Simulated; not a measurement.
# Calculated records

```cif
data_hfmon2
_symmetry_space_group_name_H-M 'P4/mmm'
_symmetry_Int_Tables_number 123
_cell_length_a 3.1407
_cell_length_b 3.1407
_cell_length_c 4.4616
_cell_angle_alpha 90.000
_cell_angle_beta 90.000
_cell_angle_gamma 90.000
_cell_volume 44.01
loop_
_atom_site_label
_atom_site_type_symbol
_atom_site_symmetry_multiplicity
_atom_site_Wyckoff_symbol
_atom_site_fract_x
_atom_site_fract_y
_atom_site_fract_z
_atom_site_occupancy
Hf1 Hf 1 a 0.00000 0.00000 0.00000 1
N1 N 1 c 0.50000 0.50000 0.00000 1
Mo1 Mo 1 d 0.50000 0.50000 0.50000 1
N2 N 1 b 0.00000 0.00000 0.50000 1
_calc_subject 'Is HfMoN2 (HfN-MoN rocksalt ordered along 001) a stable metal?'
_calc_method 'DFT PBE, scalar-relativistic, plane waves, PAW'
_calc_program 'unnamed code'
_calc_settings_of_one_run 'cutoff 420 eV, 8×8×6 k-mesh, Methfessel-Paxton occupations, smearing width 0.2 eV, 2×2×2 q-mesh'
_calc_cost '7 runs, 6.3 min in all on 4 threads of Arm Neoverse V2, shared host (the runs of this entry)'
_calc_notes 'The structure was built from a prototype and need not be the compound’s stable phase. The program’s warnings: vibrations at or below zero. No spin–orbit coupling, which matters for Hf. The structure is a hand-built model. The structure was built by hand as an ordered model, and its stability against other phases was not tested.'
_calc_phonon_run_of_the_rows_without_a_label_of_their_own 'PBE, q 2×2×2, k 8×8×6'
_calc_softest_mode_on_the_q_mesh '-422 cm⁻¹ at q = (0.5, 0.5, 0)'
_calc_highest_frequency_solved_or_plainly_interpolated '564 cm⁻¹'
```

[Logs are printed without paths, hosts, clocks, repeated set-up lines and the standing remarks that a program may print on its own settings, such as how far it seeks lower states.]

[Hosts, paths, dates, database ids (printed as entryN), source tags and the programs' standing remarks are cut or masked in the printed files.]
